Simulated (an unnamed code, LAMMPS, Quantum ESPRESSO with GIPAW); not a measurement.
# Si15H4O28: from melt to NMR spectrum

Wanted: shifts and quadrupolar couplings for each kind of site, and the spectra that follow. The system is an amorphous silica with Si-H groups of 47 atoms, Si15H4O28.

This is a report of a sequence of runs, with most program output left out.

## (1) Melt and quench

A disordered network takes many picoseconds of dynamics to form, which is cheap only with a classical potential.

14 SiO2 and 1 SiF4 are placed at random in a cube, melted at 3000 K and cooled at 20 K/ps under a pair potential with partial charges, then annealed from 600 K and put through a short minimisation. The parameters are a working set for making starting structures, not a validated force field for this composition.

File glass.data:

```
glass

47 atoms
3 atom types

0 8.9001 xlo xhi
0 8.9001 ylo yhi
0 8.9001 zlo zhi

Masses

1 28.085 # Si
2 18.998 # F
3 15.999 # O

Atoms # charge

1 1 2.4000 0.4996 5.3886 8.2298
2 1 2.4000 3.4330 3.0594 4.0199
3 1 2.4000 7.6041 8.2814 0.2125
4 1 2.4000 7.4299 5.3146 5.6078
5 1 2.4000 6.0917 6.1642 2.4763
6 1 2.4000 8.6738 4.1900 3.0746
7 1 2.4000 6.2170 0.2685 4.6044
8 1 2.4000 5.9570 7.6630 0.2291
9 1 2.4000 2.7657 2.1335 1.4471
10 1 2.4000 5.7249 7.8037 6.1658
11 1 2.4000 2.8867 1.6073 6.7768
12 1 2.4000 2.3928 5.6617 1.0238
13 1 2.4000 1.6820 5.9978 4.6915
14 1 2.4000 0.6435 7.6398 7.2156
15 1 2.4000 0.0297 3.7715 0.1674
16 2 -0.6000 3.4276 7.2762 6.7251
17 2 -0.6000 8.1577 8.6545 4.1045
18 2 -0.6000 7.6261 5.4850 3.7185
19 2 -0.6000 5.3437 0.8561 1.1998
20 3 -1.2000 8.0831 1.5220 4.3866
21 3 -1.2000 5.8563 5.5966 4.3820
22 3 -1.2000 6.4648 3.8184 2.8906
23 3 -1.2000 3.5229 3.8053 1.1210
24 3 -1.2000 3.4356 5.4469 7.1416
[... 20 lines left out ...]
45 3 -1.2000 8.3903 4.0369 7.0395
46 3 -1.2000 7.3355 6.4397 0.7629
47 3 -1.2000 6.7925 3.2298 1.1418
```

File in.glass:

```
units metal
atom_style charge
boundary p p p
read_data glass.data
pair_style hybrid/overlay coul/dsf 0.25 8.0 pedone 5.5
pair_coeff * * coul/dsf
pair_coeff 1 1 pedone 0 1 1 20 # Si-Si
pair_coeff 1 2 pedone 0.272443 2.0067 2.02 1 # Si-F
pair_coeff 1 3 pedone 0.340554 2.0067 2.1 1 # Si-O
pair_coeff 2 2 pedone 0.042395 1.379316 3.404836 22 # F-F
pair_coeff 2 3 pedone 0.042395 1.379316 3.51014 22 # F-O
pair_coeff 3 3 pedone 0.042395 1.379316 3.618701 22 # O-O
neigh_modify every 1 delay 0 check yes one 4000
minimize 1e-6 1e-6 300 3000
reset_timestep 0
timestep 0.001
velocity all create 3000 5399 mom yes rot yes
thermo_style custom step temp pe press vol density
thermo 5000
fix 1 all nvt temp 3000 3000 0.1
run 20000
unfix 1
timestep 0.002
thermo 5625
dump 1 all custom 13500 quench.dump id type xs ys zs
dump_modify 1 sort id
fix 2 all nvt temp 3000 300 0.1
run 67500
unfix 2
undump 1
thermo 2500
fix 3 all npt temp 600 300 0.1 iso 1.0 1.0 1.0
run 15000
unfix 3
fix 4 all box/relax iso 0.0
minimize 1e-10 1e-8 2000 20000
write_dump all custom final.dump id type xs ys zs modify sort id
```

The run is started by

```console
> lmp -in in.glass -log none -nocite
```

After the quench: F replaced by H on its Si.

## (2) DFT relaxation

NMR parameters follow bond lengths and angles closely, so the start is relaxed by DFT first. Cell and atoms are free. D3 dispersion is added for the weak contacts.

This step: DFT, PBE-D3(BJ), plane waves, PAW, scalar-relativistic, relaxation; PAW set soft_1 (unnamed code).

File input.yaml:

```yaml
crystal:
  lattice:
    - [8.7339127595, 0.0, 0.0]
    - [0.0, 8.7339127595, 0.0]
    - [0.0, 0.0, 8.7339127595]
  atoms:
    - { symbol: Si, position: [0.204598, 0.838055, 0.728049] }
    - { symbol: Si, position: [0.373156, 0.18218, 0.225506] }
    - { symbol: Si, position: [0.94083, 0.96827, 0.880302] }
    - { symbol: Si, position: [0.741602, 0.665874, 0.878999] }
    - { symbol: Si, position: [0.418244, 0.486452, 0.395538] }
    - { symbol: Si, position: [0.77016, 0.414489, 0.372404] }
    - { symbol: Si, position: [0.599009, 0.95348, 0.404305] }
    - { symbol: Si, position: [0.538533, 0.838374, 0.085547] }
[... 35 atom lines left out ...]
    - { symbol: O, position: [0.940701, 0.035981, 0.04533] }
    - { symbol: O, position: [0.554929, 0.991715, 0.972848] }
    - { symbol: O, position: [0.600861, 0.69881, 0.989112] }
    - { symbol: O, position: [0.116355, 0.609076, 0.095932] }
  symmetry: { detect: false }
kpoints:
  mp_grid: { grid: [2, 2, 2] }
scf:
  occupations: { method: fermi_dirac, width: 0.05 }
hamiltonian:
  xc: pbe
  dispersion: d3bj
  pseudopotentials: { kind: paw, paw: { folder: soft_1 } }
output:
  forces: true
  stress: true
relax:
  f_tol: 0.04
  max_steps: 150
  escape_saddle: false
  cell: { stress_tol: 0.4, fix: [] }
```

The run is started by

```console
> dft run input.yaml --threads 5 --pin off --max-ram 12800MiB --backend cpu --events-out ev --progress --plain --runs-dir out
```

It took 5.5 min on 5 threads; peak memory 2.9 GiB; 11 min of CPU time.

Step by step:

```tsv
step	energy less that of the first step (eV)	largest force component (eV/Å)	pressure (GPa)	volume (Å³)
1	0.0000	5.7286	6.29	666.23
2	-3.2322	3.5372	2.83	676.79
3	-5.6100	1.0079	-0.13	678.85
4	-6.2558	0.4516	0.03	666.76
5	-6.5580	0.1378	-0.07	659.19
6	-6.6504	0.1581	0.09	651.23
7	-6.6879	0.0989	-0.04	653.55
8	-6.6980	0.0634	0.02	652.78
9	-6.6984	0.1298	-0.17	651.98
10	-6.7011	0.0204	0.00	652.13
11*	-6.7633	0.0210	0.12	652.13
12	-6.7764	0.0726	0.02	652.63
13	-6.7795	0.0170	0.02	653.18
14*	-6.7830	0.0169	0.03	653.18
```

Relaxation steps marked * repeat the geometry before them on a plane-wave basis chosen anew for their cell, so energy and pressure can jump there. Relaxation step 9 was tried and not accepted.

```tsv
cell as run	before	after	change
a (Å)	8.734	8.754	+0.2 %
b (Å)	8.734	8.815	+0.9 %
c (Å)	8.734	8.557	-2.0 %
α (°)	90.00	84.37	-6.3 %
β (°)	90.00	93.39	+3.8 %
γ (°)	90.00	95.61	+6.2 %
volume (Å³/atom)	14.18	13.90	-2.0 %
```

The atoms that moved most (Å, as changes of fractional coordinates times the final cell):

```tsv
atom	dx	dy	dz	length
H19	-0.768	-0.316	0.207	0.856
O46	0.381	0.098	0.676	0.782
O24	-0.442	-0.572	0.149	0.738
O30	-0.396	0.004	0.535	0.665
Si1	-0.409	-0.480	-0.133	0.645
H17	-0.083	-0.462	-0.406	0.621
Si13	-0.075	-0.379	-0.407	0.561
O40	0.117	0.356	-0.388	0.539
```

## (3) Field gradients

Quadrupolar couplings follow from the ground-state density, with its shape near the nuclei restored by PAW, so they come from a single point.

This step: DFT, PBE, plane waves, PAW, scalar-relativistic, field gradients; PAW set soft_1, on the relaxed atoms.

File input.yaml:

```yaml
crystal:
  lattice:
    - [8.74007193, -0.42396111, -0.24571997]
    - [-0.42396111, 8.79453257, 0.42051142]
    - [-0.24571997, 0.42051142, 8.5436108]
  atoms:
    - { symbol: Si, position: [0.15461646, 0.78174383, 0.71385113] }
    - { symbol: Si, position: [0.39118427, 0.19936577, 0.21306786] }
[... 39 atom lines left out ...]
    - { symbol: O, position: [0.15943819, 0.87583949, 0.53915199] }
    - { symbol: O, position: [0.90957729, 0.5255863, 0.28041053] }
    - { symbol: O, position: [0.95453489, 0.03459999, 0.02588748] }
    - { symbol: O, position: [0.60232121, 0.99119514, 0.96452303] }
    - { symbol: O, position: [0.64711662, 0.70841128, 1.0690596] }
    - { symbol: O, position: [0.13465239, 0.59457997, 0.07476735] }
  symmetry: { detect: false }
kpoints:
  mp_grid: { grid: [2, 2, 2] }
scf:
  occupations: { method: fixed }
hamiltonian:
  xc: pbe
  pseudopotentials: { kind: paw, frozen_core: stored, paw: { folder: soft_1 } }
output:
  forces: true
  stress: true
  efg: { quadrupole_moments_barn: { H: 0.00285783, O: -0.02558 } }
  write_density: true
  write_potential: true
  elf: true
  volumetric_format: npy
```

Run time: 45 s. Hardware: 5 threads; peak memory 2.8 GiB; 98 s of CPU time.

The largest coupling is 7.1 MHz, on O38 (bridging Si-O-Si).

Valence density in the bc plane at fractional x = 0.386, with atoms of Si and H and O within 0.2 Å of it. It is the smooth field of the valence electrons, not physical close to the nuclei.

Ten steps, logarithmic in the rise over the least value, from '0' (0.0 e/Å³) to '9' (7.1 e/Å³), each cell a mean:
```
0111111000000000001233210
0123321000000000001111100
1244431000000000122110000
1246531000000001344310000
0246531000000012466531000
0123321000000113577631000
0011110000112223566531000
0000000001245543455421000
0000000001368764333321000
0000000001479974323221100
0000000001479974222222100
1000000001356753212222110
2221001122344442211121111
4542112444433344321111123
7874224687543456542100125
8986335899743568763100125
7876446899743468863100124
5665335677532356653211113
2343223444321124433232111
1123222322100011223455321
0112333211000000124688631
0012333210000000125799741
0011232210000000024799741
0011122100000000012466531
```
Columns run along b (8.8 Å), rows up along c (8.6 Å). Atoms in or near the plane, at fractional coordinates: Si at (0.20, 0.21), H at (0.14, 0.82), O at (0.51, 0.58), O at (0.83, 0.08), O at (0.34, 0.32).

Electrostatic potential energy in the bc plane at fractional x = 0.386, with atoms of Si and H and O within 0.2 Å of it. With pseudopotentials it is smooth inside the atoms' cores, unlike the true potential.

Ten even steps from '_' (-34 eV) to '@' (9 eV), each cell a mean:
```
@@@@@@@@@@@@@@@@@@@@@@@@@@@@@@@@@@@@@@@@@@@@@@@@@@
@@@@@@%%@@@@@@@@@@@@@@@@@@@@@@@@@@@@@@@@@@@@@@@@@@
@@@@%%##%%@@@@@@@@@@@@@@@@@@@@@@@@@@@@@@@@@@@@@@@@
@@@@##::==%%@@@@@@@@@@@@@@@@@@@@@@@@@@@@@@@@@@@@@@
@@@@##::==%%@@@@@@@@@@@@@@@@@@%%%%**++%%@@@@@@@@@@
@@@@@@%%%%@@@@@@@@@@@@@@@@@@%%##**--::**@@@@@@@@@@
@@@@@@@@@@@@@@@@@@@@@@@@@@%%##++----==##@@@@@@@@@@
@@@@@@@@@@@@@@@@@@@@@@@@%%####--..::++%%@@@@@@@@@@
@@@@@@@@@@@@@@@@@@@@@@++::::++==..::++%%@@@@@@@@@@
@@@@@@@@@@@@@@@@@@@@%%::____--**++++##%%@@@@@@@@@@
@@@@@@@@@@@@@@@@@@@@%%--____==%%%%%%%%@@@@@@@@@@@@
@@@@@@@@@@@@@@@@@@@@%%**====##%%@@@@@@@@@@@@@@@@@@
@@@@@@@@@@@@@@@@@@%%##==--++##%%@@@@@@@@@@@@@@@@@@
%%%%@@@@@@@@@@@@%%##++..__..++%%@@@@@@@@@@@@@@@@@@
::..==%%@@@@%%++::::==______--++##@@@@@@@@@@@@@@%%
..____**####**..____----..::--__..**@@@@@@@@@@@@##
--__..==----==..____==##****++__..++@@@@@@@@@@@@%%
%%**++::__....--::--##%%%%%%%%++==##%%@@@@@@@@@@@@
@@%%**..--**..--##%%@@@@@@@@@@@@%%%%%%%%@@@@@@@@@@
@@%%##::__::__==##@@@@@@@@@@@@@@@@%%%%%%##%%@@@@@@
@@@@%%**::..--**%%@@@@@@@@@@@@@@@@@@%%==__..**@@@@
@@@@%%%%##**##%%@@@@@@@@@@@@@@@@@@@@%%::____--@@@@
@@@@@@@@%%%%@@@@@@@@@@@@@@@@@@@@@@@@@@==____==@@@@
@@@@@@@@@@@@@@@@@@@@@@@@@@@@@@@@@@@@@@%%++++%%@@@@
```
Columns run along b (8.8 Å; values clipped at the 3rd and 97th percentile), rows up along c (8.6 Å). Atoms in or near the plane, at fractional coordinates: Si at (0.20, 0.21), H at (0.14, 0.82), O at (0.51, 0.58), O at (0.83, 0.08), O at (0.34, 0.32).

## (4) The SCF step for GIPAW

gipaw.x reads the ground state of pw.x, so the SCF is repeated there with files that carry the core reconstruction and a tight threshold. One k-point at (¼, ¼, ¼) stands for the zone, which converges faster than Γ at the same cost.

A patched development version of Quantum ESPRESSO. The PAW files were made with ld1.x from the pslibrary 1.0.0 recipes, with GIPAW reconstruction switched on.

File scf.in:

```
&control
  calculation = 'scf'
  prefix = 'x'
  outdir = './tmp/'
  pseudo_dir = './'
/
&system
  ibrav = 0
  nat = 47
  ntyp = 3
  ecutwfc = 50
  ecutrho = 330
  nbnd = 116
  nosym = .true.
/
&electrons
  conv_thr = 1.0d-09
  mixing_beta = 0.7
  electron_maxstep = 100
/
ATOMIC_SPECIES
  Si 28.085 Si.pbe-n-kjpaw_psl.1.0.0-gipaw.UPF
  H 1.008 H.pbe-kjpaw_psl.1.0.0-gipaw.UPF
  O 15.999 O.pbe-n-kjpaw_psl.1.0.0-gipaw.UPF
CELL_PARAMETERS angstrom
  8.74007193 -0.42396111 -0.24571997
  -0.42396111 8.79453257 0.42051142
  -0.24571997 0.42051142 8.54361080
ATOMIC_POSITIONS crystal
  Si 0.15461646 0.78174383 0.71385113
  Si 0.39118427 0.19936577 0.21306786
  Si 0.95443241 0.97276079 0.85425487
  Si 0.73234920 0.67514270 0.91355767
  Si 0.44140108 0.49698125 0.39842101
  Si 0.76584280 0.42336871 0.36756861
  Si 0.55849727 0.96132377 0.42617554
  Si 0.56222185 0.85643921 0.10348621
[... 35 atom lines left out ...]
  O 0.95453489 0.03459999 0.02588748
  O 0.60232121 0.99119514 0.96452303
  O 0.64711662 0.70841128 1.06905960
  O 0.13465239 0.59457997 0.07476735
K_POINTS crystal
  1
  0.25 0.25 0.25 1
```

The run is started by

```console
> mpirun -np 5 pw.x -in scf.in > scf.out
```

## (5) Magnetic response

A weak, long-wave magnetic field induces currents, and the field that they make at each nucleus is its shielding.

File nmr.in:

```
&inputgipaw
  job = 'nmr'
  prefix = 'x'
  tmp_dir = './tmp/'
  restart_mode = 'from_scratch'
  verbosity = 'low'
  q_gipaw = 0.01
  spline_ps = .true.
  conv_threshold = 1.0d-12
  use_nmr_macroscopic_shape = .false.
  pawproj(1) = .true.
  pawproj(2) = .true.
  pawproj(3) = .true.
/
```

The run is started by

```console
> mpirun -np 5 gipaw.x -in nmr.in > nmr.out
```

This build of gipaw.x prints that it isn't audited and that its numbers are no references by themselves.

The f-sum rule, a check on cutoff and mesh, is missed by at most 0.027 electrons on its diagonal, or 5.8e-4 an atom. Its off-diagonal terms don't vanish on a single k-point.

## (6) Sites, surroundings and shifts

To read the numbers as a spectroscopist would, each atom is sorted by its first and second neighbours.

Shifts follow from reference lines fitted to measured solids with this functional and these files. 17O: δ = (263.5 − σ) / 1.182, zero at liquid water, fitted to 7 measured sites in Al2O3, Li2SO4·H2O, MgO, Na2Si2O5 and SiO2, with a scatter of 5.0 ppm (standard error over the points kept). Those crystals were relaxed in atoms and cell by the unnamed code on the PAW set used for this model (soft_1). The σ that goes into the line is σ_iso plus the shape term of a spherical sample, 6.8 ppm here. No line is used for 1H: its fit to 5 measured sites scatters by 1.0 ppm, over our bar.

The shieldings hold no macroscopic shape term. Neighbours count within bond cut-offs, each next neighbour once, also across a shared edge; Qn counts bridges to any network cation, and angles are those at anions between two network cations; modifiers count anions within a fixed reach (Li 2.6, Na and Ca 3.0, Sr 3.2, Ba 3.4, K 3.45 Å to O), and bonds to H stay out of an anion's mean; (×n) marks like atoms. Qn is a tetrahedron with n bridging anions; a number in brackets is a coordination number. C_Q is for 2H and 17O.

```tsv
atom	surroundings	further	mean bond (Å)	bridge angle (°)	σ_iso (ppm)	span (ppm)	δ_iso (ppm)	C_Q (MHz)	η_Q
Si1	HSiO3	next 3 Si	1.640	132	392.2	32.5	-	-	-
Si2	Q4	next 4 Si	1.634	142	431.2	7.4	-	-	-
Si3	Q4	next 4 Si	1.627	139	428.6	21.9	-	-	-
Si4	Q4	next 4 Si	1.622	141	430.5	22.9	-	-	-
Si5	Q4	next 4 Si	1.624	143	430.4	19.6	-	-	-
Si6	HSiO3	next 3 Si	1.643	130	389.7	42.8	-	-	-
Si7	Q4	next 4 Si	1.630	156	441.5	21.7	-	-	-
Si8	Q4	next 4 Si	1.632	133	420.5	19.3	-	-	-
Si9	Q4	next 4 Si	1.624	142	430.7	14.3	-	-	-
Si10	Q4	next 4 Si	1.631	145	430.3	32.3	-	-	-
Si11	HSiO3	next 3 Si	1.649	135	392.1	14.8	-	-	-
Si12	Q4	next 4 Si	1.622	145	433.7	32.7	-	-	-
Si13	HSiO3	next 3 Si	1.638	137	395.7	23.3	-	-	-
Si14	Q4	next 4 Si	1.638	145	435.0	38.9	-	-	-
Si15	Q4	next 4 Si	1.632	139	427.1	19.2	-	-	-
H16	H on Si	-	-	-	18.68	4.1	-	0.096	0.02
H17	H on Si	-	-	-	18.63	4.6	-	0.097	0.01
H18	H on Si	-	-	-	18.15	3.7	-	0.096	0.05
H19	H on Si	-	-	-	18.67	4.5	-	0.095	0.00
O20	bridging Si-O-Si	-	1.632	174	208.0	-	41.2	-7.04	0.10
O21	bridging Si-O-Si	-	1.640	120	196.4	-	51.0	-5.47	0.76
O22	bridging Si-O-Si	-	1.638	133	181.4	-	63.7	-5.74	0.35
O23	bridging Si-O-Si	-	1.660	132	175.5	-	68.7	-6.29	0.36
O24	bridging Si-O-Si	-	1.632	135	197.4	-	50.2	-5.84	0.34
O25	bridging Si-O-Si	-	1.626	140	206.2	-	42.7	-6.02	0.28
O26	bridging Si-O-Si	-	1.644	124	195.8	-	51.5	-5.34	0.46
O27	bridging Si-O-Si	-	1.615	161	211.9	-	37.9	-6.56	0.04
O28	bridging Si-O-Si	-	1.638	139	184.1	-	61.4	-6.23	0.43
O29	bridging Si-O-Si	-	1.638	131	192.0	-	54.8	-5.68	0.37
O30	bridging Si-O-Si	-	1.616	146	213.1	-	36.9	-6.12	0.15
O31	bridging Si-O-Si	-	1.638	133	189.8	-	56.6	-6.02	0.36
O32	bridging Si-O-Si	-	1.609	159	195.4	-	51.8	-6.26	0.04
O33	bridging Si-O-Si	-	1.634	136	189.6	-	56.7	-6.12	0.09
O34	bridging Si-O-Si	-	1.641	126	181.3	-	63.8	-5.38	0.42
O35	bridging Si-O-Si	-	1.620	157	208.6	-	40.7	-6.53	0.15
O36	bridging Si-O-Si	-	1.623	149	197.9	-	49.7	-6.13	0.26
O37	bridging Si-O-Si	-	1.623	152	192.7	-	54.2	-6.24	0.16
O38	bridging Si-O-Si	-	1.625	177	205.9	-	43.0	-7.09	0.04
O39	bridging Si-O-Si	-	1.633	138	205.9	-	43.0	-6.07	0.32
O40	bridging Si-O-Si	-	1.622	139	196.4	-	51.0	-5.79	0.28
O41	bridging Si-O-Si	-	1.643	139	194.3	-	52.8	-6.38	0.26
O42	bridging Si-O-Si	-	1.634	136	164.2	-	78.3	-5.31	0.22
O43	bridging Si-O-Si	-	1.646	124	186.3	-	59.5	-5.47	0.45
O44	bridging Si-O-Si	-	1.619	145	208.7	-	40.6	-6.11	0.33
O45	bridging Si-O-Si	-	1.630	134	174.5	-	69.6	-5.26	0.35
O46	bridging Si-O-Si	-	1.625	130	200.9	-	47.2	-5.39	0.36
O47	bridging Si-O-Si	-	1.640	132	203.7	-	44.8	-5.98	0.35
```

Gathered by surroundings (P_Q = |C_Q| (1 + η²/3)^½):

```tsv
nucleus	surroundings	atoms	scale	mean (ppm)	range (ppm)	mean P_Q (MHz)
29Si	HSiO3	4	σ_iso	392.4	389.7 to 395.7	-
29Si	Q4	11	σ_iso	430.9	420.5 to 441.5	-
1H	H on Si	4	σ_iso	18.53	18.15 to 18.68	-
17O	bridging Si-O-Si	28	δ_iso	52.3	36.9 to 78.3	6.10
```

Simulated spectrum: 17O fast MAS, 20 T (115.5 MHz), central transition to second order, lines broadened by 12 ppm; rigid lattice, with dipolar and J couplings and satellite transitions left out.

δ (ppm), intensity and a bar:
```
    127.2       0.00 
    121.6       0.00 
    116.1       0.00 
    110.5       0.00 
    105.0       0.00 
     99.5       0.00 
     93.9       0.01 
     88.4       0.01 
     82.9       0.02 #
     77.3       0.04 #
     71.8       0.09 ###
     66.3       0.16 #####
     60.7       0.27 ########
     55.2       0.41 ############
     49.7       0.62 ###################
     44.1       0.83 #########################
     38.6       0.95 #############################
     33.5       1.00 ##############################
     33.0       1.00 ##############################
     27.5       0.88 ##########################
     22.0       0.64 ###################
     16.4       0.45 #############
     10.9       0.30 #########
      5.4       0.17 #####
     -0.2       0.08 ##
     -5.7       0.04 #
    -11.2       0.02 #
    -16.8       0.01 
    -22.3       0.01 
    -27.8       0.00 
    -33.4       0.00 
    -38.9       0.00 
    -44.5       0.00 
    -50.0       0.00 
    -55.5       0.00 
    -61.1       0.00 
    -66.1       0.00
```

Well-separated maxima, weaker and overlapping ones left out (ppm: height): 33.5: 1.00.

## (7) Outcome

```
non-bridging anions (with OH) per network cation : 0.00
29Si, HSiO3                                      : 4 atoms, mean σ_iso 392.4 ppm
29Si in Q4                                       : 11 atoms, mean σ_iso 430.9 ppm
1H, H on Si                                      : 4 atoms, mean σ_iso 18.53 ppm
17O, bridging Si-O-Si                            : 28 atoms, mean δ_iso 52.3 ppm, mean P_Q 6.10 MHz
```

The 47 atoms fall into 4 classes of surroundings; 29Si covers σ_iso 389.7 to 441.5 ppm over HSiO3 and Q4. Over the 11 sites of class Q4, σ_iso rises with the mean bridging angle, by 0.91 ppm for each degree (correlation +0.97). The cell shrank by 2.0 % in volume. The shares of structural units belong to this one small cell, cooled at 20 K/ps, and are not those of a real glass. The Si-H groups were made from Si-F groups after the quench, so their surroundings are those of a fluorinated melt. In tests on four oxide crystals this set-up gave field gradients 4 to 9 % above those of a second PAW code at oxygen, and 6 % below at Al in corundum. Shieldings of H without the shape term lie 6.8 ppm below those of a spherical sample. Hydrogen's values are less sure: it is a fixed classical nucleus here, and the bulk susceptibility matters on its narrow scale. The response used a single k-point, (¼, ¼, ¼). In tests on three oxide cells of about 25 atoms that left errors of 1 to 3.5 ppm on Si and Al, under 1 ppm on B, Li and H and 5 to 12 ppm on O (r.m.s., against a shifted 2×2×2 mesh); other nuclei were not tested. Spans missed by up to 10 ppm on Si and Al and by tens of ppm on O, so none are given for anions.

[Logs are printed without paths, hosts, clocks, repeated set-up lines and the standing remarks that a program may print on its own settings, such as how far it seeks lower states.]

[Hosts, paths, dates, database ids (printed as entryN), source tags and the programs' standing remarks are cut or masked in the printed files.]

[Where a shifted k mesh is named, it is that of the shielding runs; field gradients and relaxations by the unnamed code can have run on the unshifted mesh.]

[This study's Quantum ESPRESSO runs used a patched development version (8.0dev).]
